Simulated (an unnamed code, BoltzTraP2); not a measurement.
# RbCuF2 (invented, alpha-NaFeO2 type): band edges, effective masses and transport

Wanted: the gap, valleys, effective masses and constant-relaxation-time transport of RbCuF2 (invented, alpha-NaFeO2 type).

Method: DFT LDA, scalar-relativistic, plane waves, PAW, in the unnamed code.

**1. The starting structure**

It takes space group R-3m (No. 166, trigonal). The conventional cell has a = 3.500 Å, b = 3.500 Å, c = 17.147 Å, α = 90.00°, β = 90.00°, γ = 120.00°. Nearest to Rb lie 6 F at 2.47 to 2.48 Å. Nearest to Cu lie 6 F at 2.47 to 2.48 Å. Nearest to F lie 3 Cu at 2.47 to 2.48 Å and 3 Rb at 2.47 to 2.48 Å. Farther neighbours and most contacts between anions are not listed.

As a file:

```cif
data_structure
_symmetry_space_group_name_H-M 'P 1'
_symmetry_Int_Tables_number 1
_cell_length_a 6.0625
_cell_length_b 6.0625
_cell_length_c 6.0625
_cell_angle_alpha 33.557
_cell_angle_beta 33.557
_cell_angle_gamma 33.557
_cell_volume 60.64
loop_
_atom_site_label
_atom_site_type_symbol
_atom_site_fract_x
_atom_site_fract_y
_atom_site_fract_z
_atom_site_occupancy
Rb1 Rb 0.00000 0.00000 0.00000 1
Cu2 Cu 0.50000 0.50000 0.50000 1
F3 F 0.25000 0.25000 0.25000 1
F4 F 0.75000 0.75000 0.75000 1
```

**2. A first look on a coarse mesh**

A coarse mesh with broad smearing shows cheaply whether there is a gap and how far the cell is from rest. The later settings follow from it.

File input.yaml:

```yaml
crystal:
  lattice:
    - [1.750089, 1.010415, 5.715768]
    - [-1.750089, 1.010415, 5.715768]
    - [0.0, -2.020829, 5.715768]
  atoms:
    - { symbol: Rb, position: [1.0, 0.0, 0.0] }
    - { symbol: Cu, position: [0.5, 0.5, 0.5] }
    - { symbol: F, position: [0.25, 0.25, 0.25] }
    - { symbol: F, position: [0.75, 0.75, 0.75] }
kpoints:
  mp_grid: { grid: [6, 6, 6] }
hamiltonian:
  xc: lda
scf:
  occupations: { method: gaussian, width: 0.1 }
output:
  forces: true
  stress: true
  eigenvalues: true
```

The run is started by

```bash
dft run input.yaml --threads 2 --pin off --max-ram 5120MiB --backend cpu --events-out ev --progress --plain --runs-dir out
```

Numbers of over 12 decimals in the logs are rounded to 6 here.

What it wrote:

```text
basis.fft_grid_basis auto: the FFT boxes are laid along the combinations [[1, 0, -1], [0, 1, -1], [0, 0, 1]] of the cell's own vectors, 3.500, 3.500 and 6.062 Å long. The dense box has 24×24×45 points. Along the cell's own vectors, as sized, it would have 45×45×45, 3.52 times as many. Of the 12 symmetry operations that the crystal satisfies within crystal.symmetry.tolerance (time reversal apart; of a slab, those that [...]
Engine: dft, aarch64-unknown-linux-gnu
Pseudopotentials: kind: paw
Pseudopotential: Rb, paw, valence charge 9, recommended cutoff 420 eV (normal), Rb.paw
Pseudopotential: Cu, paw, valence charge 19, recommended cutoff 420 eV (normal), Cu.paw
Pseudopotential: F, paw, valence charge 7, recommended cutoff 420 eV (normal), F.paw
Functional definition: SPW92
  exchange = slater_x
  correlation = pw_c
Crystal: 4 atoms, lattice volume = 60.644 Å³
Basis set: ecut = 420 eV, 1189 PW (Γ), FFT grids on a1−a3, a2−a3, a3
Bands: 26, of which v1, the nominal top of the filled ones, is band 21 counted from 1 (20 counted from 0)
Symmetry: 12 space group operations
Space group: R-3m (ITA 166), of the structure as read, at distance tolerance 3.9e-5 Å
k-points: 32 of 216
Non-local potential: Rb, projectors of the file, l = 0: 3, l = 1: 2, l = 2: 2
Non-local potential: Cu, projectors of the file, l = 0: 3, l = 1: 2, l = 2: 3, l = 3: 1
Non-local potential: F, projectors of the file, l = 0: 2, l = 1: 2, l = 2: 1
PAW form: soft (Blöchl's): semilocal exchange-correlation on the pseudo side does not see the compensation charge
PAW frozen core: Rb, regenerated for the run's functional, and the local potential with it (the file was generated under x = pbe(κ = 0.804, μ = 0.219515), c = pbe(β = 0.066725))
PAW frozen core: Cu, regenerated for the run's functional, and the local potential with it (the file was generated under x = pbe(κ = 0.804, μ = 0.219515), c = pbe(β = 0.066725))
PAW frozen core: F, regenerated for the run's functional, and the local potential with it (the file was generated under x = pbe(κ = 0.804, μ = 0.219515), c = pbe(β = 0.066725))
PAW one-centre angular grid: Rb, 110 points (default); XC on 64 Gauss nodes
PAW one-centre angular grid: Cu, 590 points (default); XC on 64 Gauss nodes
PAW one-centre angular grid: F, 110 points (default); XC on 64 Gauss nodes
Initial density: superposition of atomic densities (neutral atoms: chi_scale 0, normalization atom), corrected by the library's trained network
Initial wavefunctions: pseudopotential atomic-orbital guess
Functional: x = slater, c = lda
SCF iter   1: F=—  HF=-11314.094483 eV  |F-HF|=—  |Δ(HF+E_count)|=         —  Δρ=2.09e-2  dr2=2.11e-1  ethr=1.77e-3  ⟨swp⟩=6.2  Hψ=3901  notcnv=0
preconditioner: auto → Resta (q_TF=auto, 2.566 Å⁻¹)  ε∞=5.3  [insulator: Δε(μ)=0.267 eV  Ē_g=13.457 eV  σ=0.100 eV  W_gap=0.84  n_scr=22 (ndim 8)  ℏωp=27.8 eV  f_vac=0.042  D(μ)=0.10/eV (n_scr^D=0)  ε∞_Penn≈5.3]
SCF iter   2: F=—  HF=-11314.043520 eV  |F-HF|=—  |Δ(HF+E_count)|=   5.10e-2  Δρ=6.57e-3  dr2=1.12e-2  ethr=5.03e-4  ⟨swp⟩=2.0  Hψ=1730  notcnv=0  defer=30
SCF iter   3: F=—  HF=-11314.040497 eV  |F-HF|=—  |Δ(HF+E_count)|=   3.02e-3  Δρ=2.51e-3  dr2=3.22e-3  ethr=2.67e-5  ⟨swp⟩=2.0  Hψ=1154  notcnv=0  defer=30
SCF iter   4: F=—  HF=-11314.039519 eV  |F-HF|=—  |Δ(HF+E_count)|=   9.78e-4  Δρ=1.02e-3  dr2=5.74e-4  ethr=7.68e-6  ⟨swp⟩=3.0  Hψ=1475  notcnv=0  defer=30
SCF iter   5: F=—  HF=-11314.039337 eV  |F-HF|=—  |Δ(HF+E_count)|=   1.82e-4  Δρ=5.30e-4  dr2=1.02e-4  ethr=1.37e-6  ⟨swp⟩=2.1  Hψ=1443  notcnv=0  defer=30
SCF iter   6: F=—  HF=-11314.039321 eV  |F-HF|=—  |Δ(HF+E_count)|=   1.56e-5  Δρ=1.01e-4  dr2=4.73e-6  ethr=2.44e-7  ⟨swp⟩=2.0  Hψ=962  notcnv=0  defer=30
SCF iter   7: F=—  HF=-11314.039306 eV  |F-HF|=—  |Δ(HF+E_count)|=   1.56e-5  Δρ=2.96e-5  dr2=5.87e-7  ethr=1.13e-8  ⟨swp⟩=2.0  Hψ=971  notcnv=0  defer=29
SCF iter   8: F=-11314.039306 eV  HF=-11314.039306 eV  |F-HF|=2.76e-9  |Δ(HF+E_count)|=   1.23e-9  Δρ=6.42e-6  dr2=1.86e-8  ethr=2.38e-10  ⟨swp⟩=9.6  Hψ=3971  notcnv=0
SCF 1 converged in 8 iterations: F = -11314.039306 eV  dr2 = 1.86e-8
  greatest PAW one-centre occupation: 1.001 electrons in one spin orbital (limit 2), on the Cu atom at site 1 (counted from 0), in its partial waves of l = 1
SCF converged after 8 iterations
Free energy (F): -11314.039306 eV
Harris-Foulkes:  -11314.039306 eV  (|F-HF|=2.76e-9)
Internal energy: -11314.038147 eV  (E = F + TS)
E sigma→0 (E₀):  -11314.038726 eV
Entropy (-TS):   -0.001159 eV (-0.290 meV/atom)
Fermi energy:    7.279098 eV
--- Per-component energies (eV) ---
  E_band       = -572.453129
  E_kinetic    = 908.689279
  E_local      = -7032.074724  (includes V_loc(G=0)·N_el)
  E_nonlocal   = 751.833289
  E_hartree    = 2960.153335
  E_xc         = -371.555271
  E_vxc        = -450.432934  (∫ρ·V_xc dr)
  E_paw        = -4515.937012  (= ΣΔE_a)
  E_vpaw       = -670.781882  (= ΣTr[D̂ρ^β])
  E_aug_tail   = 0.004309  (compensation charges beyond the density's cutoff)
  E_ewald      = -4016.098775
  E_core_change = 0.947423  (= ΣΔE_core)
  E_smearing   = -0.001159  (= −TS)
  E_closure    = -0.000000  (closes the sum)
  Σ components = -11314.039306   (vs F -11314.039306, Δ=0.00e0)
--- Forces (eV/Å), atoms counted from 1 ---
  atom   1  Rb    -0.00000000     0.00000000    -0.00000000
  atom   2  Cu     0.00000000    -0.00000000     0.00000000
  atom   3  F      0.00000000    -0.00000006    -2.14228943
  atom   4  F      0.00000000     0.00000006     2.14228943
  max |Σ_I F_I| component: 2.31e-18 eV/Å
--- Stress (GPa, compression-positive) ---
        2.058418       0.000000       0.000000
        0.000000       2.058418      -0.000000
        0.000000      -0.000000       1.562392
  P = ⅓ Tr σ = 1.8931 GPa (18.931 kbar)
--- Band table (eV; the first three rows and the last of 32) ---
  k-point 0: bands = [... 17 lower, 6.6563, 6.6563, 6.9883, 6.9883, 7.2907, 13.1433, 13.5474, 16.0535, ... 1 higher]
  k-point 1: bands = [... 17 lower, 6.6722, 6.7156, 7.0161, 7.0186, 8.0140, 12.8426, 14.0645, 15.7297, ... 1 higher]
  k-point 2: bands = [... 17 lower, 6.7737, 6.8256, 7.0153, 7.0778, 9.2340, 12.3189, 13.5864, 15.3588, ... 1 higher]
  k-point 31: bands = [... 17 lower, 6.6670, 6.6670, 7.0422, 7.0422, 8.3593, 11.1740, 13.6248, 15.8954, ... 1 higher]
```

The job ended after 1.4 s (2 threads of Arm Neoverse V2, shared host; peak memory 0.34 GiB; 2.5 s of CPU time).

The column dr2 measures how far the density is from self-consistency, as an energy; F and HF (Harris–Foulkes) agree once it is small.

This step gave:

```yaml
free_energy: -11314.0393 eV
energy_at_zero_smearing: -11314.0387 eV
smearing_term_ts: 0.001159 eV
pressure: 1.893 GPa
energy_per_atom: -2828.5097 eV
volume_per_atom: 15.16 Å³
vbm_k: 0, 0, -0.5
cbm_k: 0, 0, 0
gap_on_the_ground_state_mesh: 0.1841 eV
direct_gap_on_the_ground_state_mesh: 0.3024 eV
```

Force by atom:

```
atom  x (eV/Å)  y (eV/Å)  z (eV/Å)  size
 Rb1      0.00      0.00      0.00  0.00
 Cu2      0.00      0.00      0.00  0.00
  F3      0.00      0.00     -2.14  2.14
  F4      0.00      0.00      2.14  2.14
```

The cell starts compressed (1.9 GPa), and the mesh shows a gap of 0.18 eV.

**3. Rough relaxation**

The start is far from rest, so a rough relaxation on the coarse mesh comes first.

Edit input.yaml of step 2 so:

```diff
@@ -20 +20,6 @@
   eigenvalues: true
+relax:
+  adjacent_minimum: "off"
+  f_tol: 0.05
+  max_steps: 80
+  cell: { stress_tol: 0.5 }
```

What it wrote:

```text
[...]
Crystal: 4 atoms, lattice volume = 60.644 Å³
Basis set: ecut = 420 eV, 1189 PW (Γ), FFT grids on a1−a3, a2−a3, a3
Bands: 26, of which v1, the nominal top of the filled ones, is band 21 counted from 1 (20 counted from 0)
Symmetry: 12 space group operations
[...]
k-points: 32 of 216
[...]
SCF iter   1: F=—  HF=-11314.094483 eV  |F-HF|=—  |Δ(HF+E_count)|=         —  Δρ=2.09e-2  dr2=2.11e-1  ethr=1.77e-3  ⟨swp⟩=6.2  Hψ=3901  notcnv=0
[...]
SCF iter   8: F=-11314.039306 eV  HF=-11314.039306 eV  |F-HF|=2.77e-9  |Δ(HF+E_count)|=   1.24e-9  Δρ=6.42e-6  dr2=1.86e-8  ethr=2.38e-10  ⟨swp⟩=9.6  Hψ=3969  notcnv=0
SCF 1 converged in 8 iterations: F = -11314.039306 eV  dr2 = 1.86e-8
[...]
relax step   1: F+E_penalty+E_count = -11314.03930595 eV  Δ(F+E_penalty+E_count) = +0.000e0 eV  max|allowed force component| = 2.142e0 eV/Å  Δτ_max = 0.0000 Å  P = +1.893 GPa  Ω = 60.644 Å³  (8 SCF iters, dr2 threshold 1.00e-7 eV, accepted)
Crystal: 4 atoms, lattice volume = 61.500 Å³
Basis set: ecut = 420 eV, 1219 PW (Γ), FFT grids on a1−a3, a2−a3, a3
[...]
iter 1 solved again at ethr=1.13e-3 eV; its pass at ethr=3.10e-3 eV (dr2=4.73e-1 eV) is discarded
[...]
SCF iter   8: F=-11314.643148 eV  HF=-11314.643148 eV  |F-HF|=7.32e-9  |Δ(HF+E_count)|=   1.37e-6  Δρ=1.04e-5  dr2=7.19e-8  ethr=9.52e-10  ⟨swp⟩=7.6  Hψ=4246  notcnv=0
SCF 2 converged in 8 iterations: F = -11314.643148 eV  dr2 = 7.19e-8
relax step   2: F+E_penalty+E_count = -11314.64314832 eV  Δ(F+E_penalty+E_count) = -6.038e-1 eV  max|allowed force component| = 1.019e0 eV/Å  Δτ_max = 0.1950 Å  P = -2.978 GPa  Ω = 61.500 Å³  energy of the carried Pulay correction = -3.098e-3 eV  (8 SCF iters, dr2 threshold 4.00e-7 eV, accepted)
Crystal: 4 atoms, lattice volume = 56.374 Å³
Basis set: ecut = 420 eV, 1105 PW (Γ), FFT grids on a1−a3, a2−a3, a3
[...]
SCF iter   8: F=-11314.925847 eV  HF=-11314.925847 eV  |F-HF|=1.16e-8  |Δ(HF+E_count)|=   8.44e-8  Δρ=1.74e-5  dr2=2.54e-8  ethr=9.52e-10  ⟨swp⟩=9.8  Hψ=3917  notcnv=0
SCF 3 converged in 8 iterations: F = -11314.925847 eV  dr2 = 2.54e-8
relax step   3: F+E_penalty+E_count = -11314.92584718 eV  Δ(F+E_penalty+E_count) = -2.827e-1 eV  max|allowed force component| = 6.271e-2 eV/Å  Δτ_max = 0.1964 Å  P = +1.272 GPa  Ω = 56.374 Å³  energy of the carried Pulay correction = +1.613e-2 eV  (8 SCF iters, dr2 threshold 4.00e-7 eV, accepted)
[...]
relax step   4: F+E_penalty+E_count = -11314.94498441 eV  Δ(F+E_penalty+E_count) = -1.914e-2 eV  max|allowed force component| = 7.982e-2 eV/Å  Δτ_max = 0.0117 Å  P = +0.259 GPa  Ω = 57.015 Å³  energy of the carried Pulay correction = +1.363e-2 eV  (7 SCF iters, dr2 threshold 4.00e-7 eV, accepted)
[...]
relax step   5: F+E_penalty+E_count = -11314.95049341 eV  Δ(F+E_penalty+E_count) = -5.509e-3 eV  max|allowed force component| = 8.203e-3 eV/Å  Δτ_max = 0.0266 Å  P = +0.083 GPa  Ω = 57.003 Å³  energy of the carried Pulay correction = +1.368e-2 eV  (7 SCF iters, dr2 threshold 4.00e-7 eV, accepted)
[...]
SCF iter   6: F=-11314.942053 eV  HF=-11314.942053 eV  |F-HF|=4.42e-10  |Δ(HF+E_count)|=   5.47e-9  Δρ=1.81e-6  dr2=6.97e-10  ethr=9.52e-12  ⟨swp⟩=3.7  Hψ=3497  notcnv=0
SCF 6 converged in 6 iterations: F = -11314.942053 eV  dr2 = 6.97e-10
relax step   6: F+E_penalty+E_count = -11314.94205308 eV  Δ(F+E_penalty+E_count) = +8.440e-3 eV  max|allowed force component| = 8.648e-3 eV/Å  Δτ_max = 0.0000 Å  P = -0.189 GPa  Ω = 57.003 Å³  stress off target by 3.46e-1 GPa  SCF on the basis re-selected at this cell (its energy is not comparable with the rows above)  (6 SCF iters)
basis re-selected at this cell: Δ(F+E_penalty+E_count) = +8.440e-3 eV, ΔP = -0.272 GPa vs the last step (what re-selecting the basis moved, of the pressure what is left beyond the Pulay correction that the steps carried, after the strain that the cell walked since its last selection, with what the two solves' SCF thresholds leave and, on support functions, any second-order correction that the steps lacked; it is no measure of the basis error at this ecutwfc). The dense FFT grid was sized anew with the basis: this SCF ran on 24×24×40 points, the steps before it on 24×24×45, so part of this shift can come from that change (see relax.cell in the input reference). [rest of the remark cut]
SCF converged after 6 iterations
Free energy (F): -11314.942053 eV
[...]
Internal energy: -11314.941781 eV  (E = F + TS)
E sigma→0 (E₀):  -11314.941917 eV
Entropy (-TS):   -0.000272 eV (-0.068 meV/atom)
Fermi energy:    9.423298 eV
[...]
--- Forces (eV/Å), atoms counted from 1 ---
  atom   1  Rb     0.00000000    -0.00000000    -0.00000000
  atom   2  Cu    -0.00000000     0.00000000    -0.00000000
  atom   3  F      0.00000000     0.00000000     0.00864848
  atom   4  F      0.00000000    -0.00000000    -0.00864848
  max |Σ_I F_I| component: 1.16e-29 eV/Å
--- Stress (GPa, compression-positive) ---
       -0.111186       0.000000      -0.000000
        0.000000      -0.111186      -0.000000
       -0.000000      -0.000000      -0.345813
  P = ⅓ Tr σ = -0.1894 GPa (-1.894 kbar)
--- Band table (eV; the first three rows and the last of 32) ---
  k-point 0: bands = [... 17 lower, 8.2023, 8.2023, 9.2227, 9.2227, 9.5199, 12.8850, 14.3460, 15.8569, ... 1 higher]
  k-point 1: bands = [... 17 lower, 8.2543, 8.2898, 9.1047, 9.1833, 10.3660, 13.1764, 13.8943, 16.1593, ... 1 higher]
  k-point 2: bands = [... 17 lower, 8.2954, 8.4265, 8.8891, 9.1220, 11.9988, 12.2179, 15.3735, 15.7090, ... 1 higher]
  k-point 31: bands = [... 17 lower, 8.2357, 8.2357, 9.2568, 9.2568, 11.0598, 11.5339, 13.4334, 15.7993, ... 1 higher]
--- Relaxed structure (5 steps of the walk, 5 accepted, 1 SCFs on fresh bases) ---
  F+E_penalty+E_count = -11314.94205308 eV   max|allowed force component| = 8.648e-3 eV/Å   (the final SCF, on the basis selected at the relaxed cell)
  cell:  # Å, volume = 57.0030 Å³
    - [1.746636, 1.008421, 5.393896]
    - [-1.746636, 1.008421, 5.393896]
    - [0, -2.016841, 5.393897]
  atoms:
    - { symbol: Rb, position: [1.0, 0.0, 0.0] }
    - { symbol: Cu, position: [0.500000, 0.500000, 0.5] }
    - { symbol: F, position: [0.224941, 0.224941, 0.224941] }
    - { symbol: F, position: [0.775059, 0.775059, 0.775059] }
```

Wall time 8.7 s (2 threads); peak memory 0.35 GiB; 17 s of CPU time.

Step by step:

```
step  energy less that of the first step (eV)  largest force component (eV/Å)  pressure (GPa)  volume (Å³)
   1                                   0.0000                          2.1423            1.89        60.64
   2                                  -0.6038                          1.0191           -2.98        61.50
   3                                  -0.8865                          0.0627            1.27        56.37
   4                                  -0.9057                          0.0798            0.26        57.02
   5                                  -0.9112                          0.0082            0.08        57.00
  6*                                  -0.9027                          0.0086           -0.19        57.00
```

Relaxation steps marked * repeat the geometry before them on a plane-wave basis chosen anew for their cell, so energy and pressure can jump there.

The run keeps the 12 symmetry operations that it works with, so distortions that break them were not tested.

```
conventional cell, symmetrised  before   after  change
                         a (Å)   3.500   3.493  -0.2 %
                         b (Å)   3.500   3.493  -0.2 %
                         c (Å)  17.147  16.182  -5.6 %
              volume (Å³/atom)   15.16   14.25  -6.0 %
```

The atoms that moved most (Å, as changes of fractional coordinates times the final cell):

```
atom     dx     dy      dz  length
  F4  0.000  0.000   0.405   0.405
  F3  0.000  0.000  -0.405   0.405
```

The relaxed structure:

```xyz
4
Lattice="1.7466 1.0084 5.3939 -1.7466 1.0084 5.3939 0.0000 -2.0168 5.3939" Properties=species:S:1:pos:R:3 pbc="T T T"
Rb    1.7466    1.0084    5.3939
Cu    0.0000    0.0000    8.0908
F     0.0000    0.0000    3.6399
F     0.0000    0.0000   12.5418
```

This step gave:

```
free energy                         : -11314.9421 eV
energy at zero smearing             : -11314.9419 eV
pressure                            : -0.1894 GPa
energy per atom                     : -2828.7355 eV
volume per atom                     : 14.25 Å³
VBM k                               : -0.5, -0.5, -0.5
gap on the ground-state mesh        : 0.2631 eV
direct gap on the ground-state mesh : 0.2973 eV
```

The relaxation ends with a largest force component of 0.0086 eV/Å and a pressure of -0.19 GPa.

**4. Relaxation**

Band edges move by tens of meV for each per cent of volume, so cell and ions are relaxed before anything is read from the bands.

File input.yaml:

```yaml
crystal:
  lattice:
    - [1.7466358079, 1.0084208112, 5.3938964685]
    - [-1.7466358079, 1.0084208112, 5.3938964685]
    - [0.0, -2.0168411505, 5.3938965567]
  atoms:
    - { symbol: Rb, position: [1.0, 0.0, 0.0] }
    - { symbol: Cu, position: [0.5, 0.5, 0.5] }
    - { symbol: F, position: [0.2249413397, 0.2249413397, 0.2249413397] }
    - { symbol: F, position: [0.7750586603, 0.7750586603, 0.7750586603] }
kpoints:
  mp_grid: { grid: [12, 12, 12] }
hamiltonian:
  xc: lda
scf:
  occupations: { method: gaussian, width: 0.01 }
output:
  forces: true
  stress: true
  eigenvalues: true
relax:
  adjacent_minimum: "off"
  f_tol: 0.005
  max_steps: 80
  cell: { stress_tol: 0.05 }
```

What it wrote:

```text
[...]
Crystal: 4 atoms, lattice volume = 57.003 Å³
Basis set: ecut = 420 eV, 1099 PW (Γ), FFT grids on a1−a3, a2−a3, a3
Bands: 26, of which v1, the nominal top of the filled ones, is band 21 counted from 1 (20 counted from 0)
Symmetry: 12 space group operations
[...]
k-points: 189 of 1728
[...]
--- Relaxed structure (3 steps of the walk, 3 accepted, 1 SCFs on fresh bases) ---
[...]
cell:  # Å, volume = 56.8451 Å³
    - [1.747512, 1.008927, 5.373559]
    - [-1.747512, 1.008927, 5.373559]
    - [0, -2.017853, 5.373559]
  atoms:
    - { symbol: Rb, position: [1.0, 0.0, 0.0] }
    - { symbol: Cu, position: [0.5, 0.5, 0.500000] }
    - { symbol: F, position: [0.224976, 0.224976, 0.224976] }
    - { symbol: F, position: [0.775024, 0.775024, 0.775024] }
[key lines of the parts left out:]
SCF converged after 6 iterations
Free energy (F): -11314.942365 eV
Fermi energy:    9.418861 eV
P = ⅓ Tr σ = -0.0186 GPa (-0.186 kbar)
```

Elapsed: 25 s, on 2 threads; peak memory 0.5 GiB; 50 s of CPU time.

The steps of the relaxation:

```
step  energy less that of the first step (eV)  largest force component (eV/Å)  pressure (GPa)  volume (Å³)
   1                                   0.0000                          0.0088           -0.19        57.00
   2                                  -0.0011                          0.0225            0.13        56.75
   3                                  -0.0009                          0.0045            0.00        56.85
  4*                                  -0.0003                          0.0045           -0.02        56.85
```

Relaxation steps marked * repeat the geometry before them on a plane-wave basis chosen anew for their cell, so energy and pressure can jump there.

Forces are held to the 12 operations that the run works with; a distortion that breaks them can't arise in this run.

```
conventional cell, symmetrised  before   after  change
                         a (Å)   3.493   3.495  +0.1 %
                         b (Å)   3.493   3.495  +0.1 %
                         c (Å)  16.182  16.121  -0.4 %
              volume (Å³/atom)   14.25   14.21  -0.3 %
```

The relaxed structure:

```xyz
4
Lattice="1.7475 1.0089 5.3736 -1.7475 1.0089 5.3736 0.0000 -2.0179 5.3736" Properties=species:S:1:pos:R:3 pbc="T T T"
Rb    1.7475    1.0089    5.3736
Cu    0.0000    0.0000    8.0603
F     0.0000    0.0000    3.6268
F     0.0000    0.0000   12.4939
```

Numbers from this step:

- free energy: -11314.9424 eV
- pressure: -0.01857 GPa
- energy per atom: -2828.7356 eV
- volume per atom: 14.21 Å³
- gap on the ground-state mesh: 0.2744 eV
- direct gap on the ground-state mesh: 0.3090 eV

(Part 1 of 4 ends here.)

[Launcher and loader lines and one remark on files are left out of these logs.]

[Logs are printed without paths, hosts, clocks, repeated set-up lines and the standing remarks that a program may print on its own settings, such as how far it seeks lower states.]

[Hosts, paths, dates, database ids (printed as entryN), source tags and the programs' standing remarks are cut or masked in the printed files.]
